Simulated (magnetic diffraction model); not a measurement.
**Which magnetic order? YbZn₂SbO₆**

Space group Fm-3m (no. 225), a = 8.0370 Å.

```csv
site,atom,x,y,z
4b,Yb,1/2,0,0
4a,Sb,0,0,0
8c,Zn,1/4,1/4,3/4
24e,O,0.7692,0,0
```

The compound is invented for this exercise: a known structure type with other elements, its cell scaled to their sizes and not relaxed.

Only Yb is taken to order (form factors of Yb3+); orders and moment sizes are assumed, and not adapted to the symmetry. Radiation: neutrons of λ = 2.41 Å, 1.5° to 80°; isotropic B of 0.41 Å² (Yb), 0.57 Å² (Sb), 0.56 Å² (Zn) and 0.8 Å² (O). Simulated constant-wavelength pattern: nuclear and magnetic terms add, the magnetic one as |2.695 fm × Σ f S⊥ exp(2πi Q·r) exp(−B s²)|², summed over all Q at one angle with the factor 1/(sin²θ cos θ). For a modulated order the moment at position r is S exp(−2πi k·r) + c.c., with S = m/2 for a sine wave of amplitude m and S = m(u + iv)/2 for moments turning in a plane, u and v being orthogonal unit vectors in it; the phase factor of the sum at Q = H + k is then exp(2πi H·r). Free-ion form factors, Sears's scattering lengths of 1992, no absorption; a label names one of the reflections at its angle. The strongest nuclear line in the range is 100, and lines under 0.2 are left out.

Above the ordering temperature:

```
2θ (°)    index      I
 30.10  (1 1 1)    1.2
 34.90  (2 0 0)   31.2
 50.18  (2 2 0)   32.3
 59.64  (3 1 1)    9.6
 62.58  (2 2 2)   31.0
 73.70  (4 0 0)  100.0
```

Below it (cell unchanged):

```
2θ (°)      I
  4.30   65.3
 27.77    3.7
 30.10    1.2
 30.42    1.3
 32.88    3.1
 34.90   31.2
 35.18    1.9
 39.43    0.7
 46.96    1.5
 50.18   32.3
 50.39    0.9
 53.66    1.2
 55.24    1.3
 58.32    1.4
 59.64    9.6
 59.83    0.8
 61.30    1.4
 62.58   31.0
 64.20    1.0
 65.62    0.7
 68.42    0.2
 73.70  100.0
 73.87    0.4
 77.85    1.1
 79.17    0.8
```

**Question.** Check that the new lines index with k = (0 0 1/4), then choose among these models:
A. moments turning in the plane of [100] and [010], 3.1 μB on Yb
B. a sine wave with moments along [010] (amplitudes given), 3.1 μB on Yb
C. moments turning in the plane of [001] and [100], 3.1 μB on Yb
D. a sine wave with moments along [100] (amplitudes given), 3.1 μB on Yb

The new lines index as (0 0 1/4) at 4.30°, (1 1 3/4) at 27.77°, (0 0 7/4) at 30.42° and (1 1 5/4) at 32.88°, that is as H ± k with k = (0 0 1/4), one of 3 inequivalent arms of its star (k and −k counted as one), which a powder can't tell apart. Satellites come in pairs about each point of the reciprocal lattice.

Magnetic intensity, observed (below minus above) and for each model:

| 2θ (°) | index | observed | A | B | C | D |
| --- | --- | --- | --- | --- | --- | --- |
| 4.30 | (0 0 1/4) | 65.3 | 65.3 | 32.7 | 32.7 | 32.7 |
| 27.77 | (1 1 3/4) | 3.7 | 3.7 | 1.9 | 4.2 | 1.9 |
| 32.88 | (1 1 5/4) | 3.1 | 3.1 | 1.6 | 2.8 | 1.6 |
| 35.18 | (2 0 1/4) | 1.9 | 1.9 | 0.9 | 2.8 | 0.9 |
| 46.96 | (2 0 7/4) | 1.5 | 1.5 | 0.7 | 1.3 | 0.7 |
| 50.39 | (2 2 1/4) | 0.9 | 0.9 | 0.5 | 1.3 | 0.5 |
| 58.32 | (3 1 3/4) | 1.4 | 1.4 | 0.7 | 1.9 | 0.7 |
| 61.30 | (3 1 5/4) | 1.4 | 1.4 | 0.7 | 1.7 | 0.7 |

Model A matches.

The structure used: k = (0 0 1/4), moments turning in the plane of [100] and [010], 3.1 μB on Yb.

[Logs are printed without paths, hosts, clocks, repeated set-up lines and the standing remarks that a program may print on its own settings, such as how far it seeks lower states.]
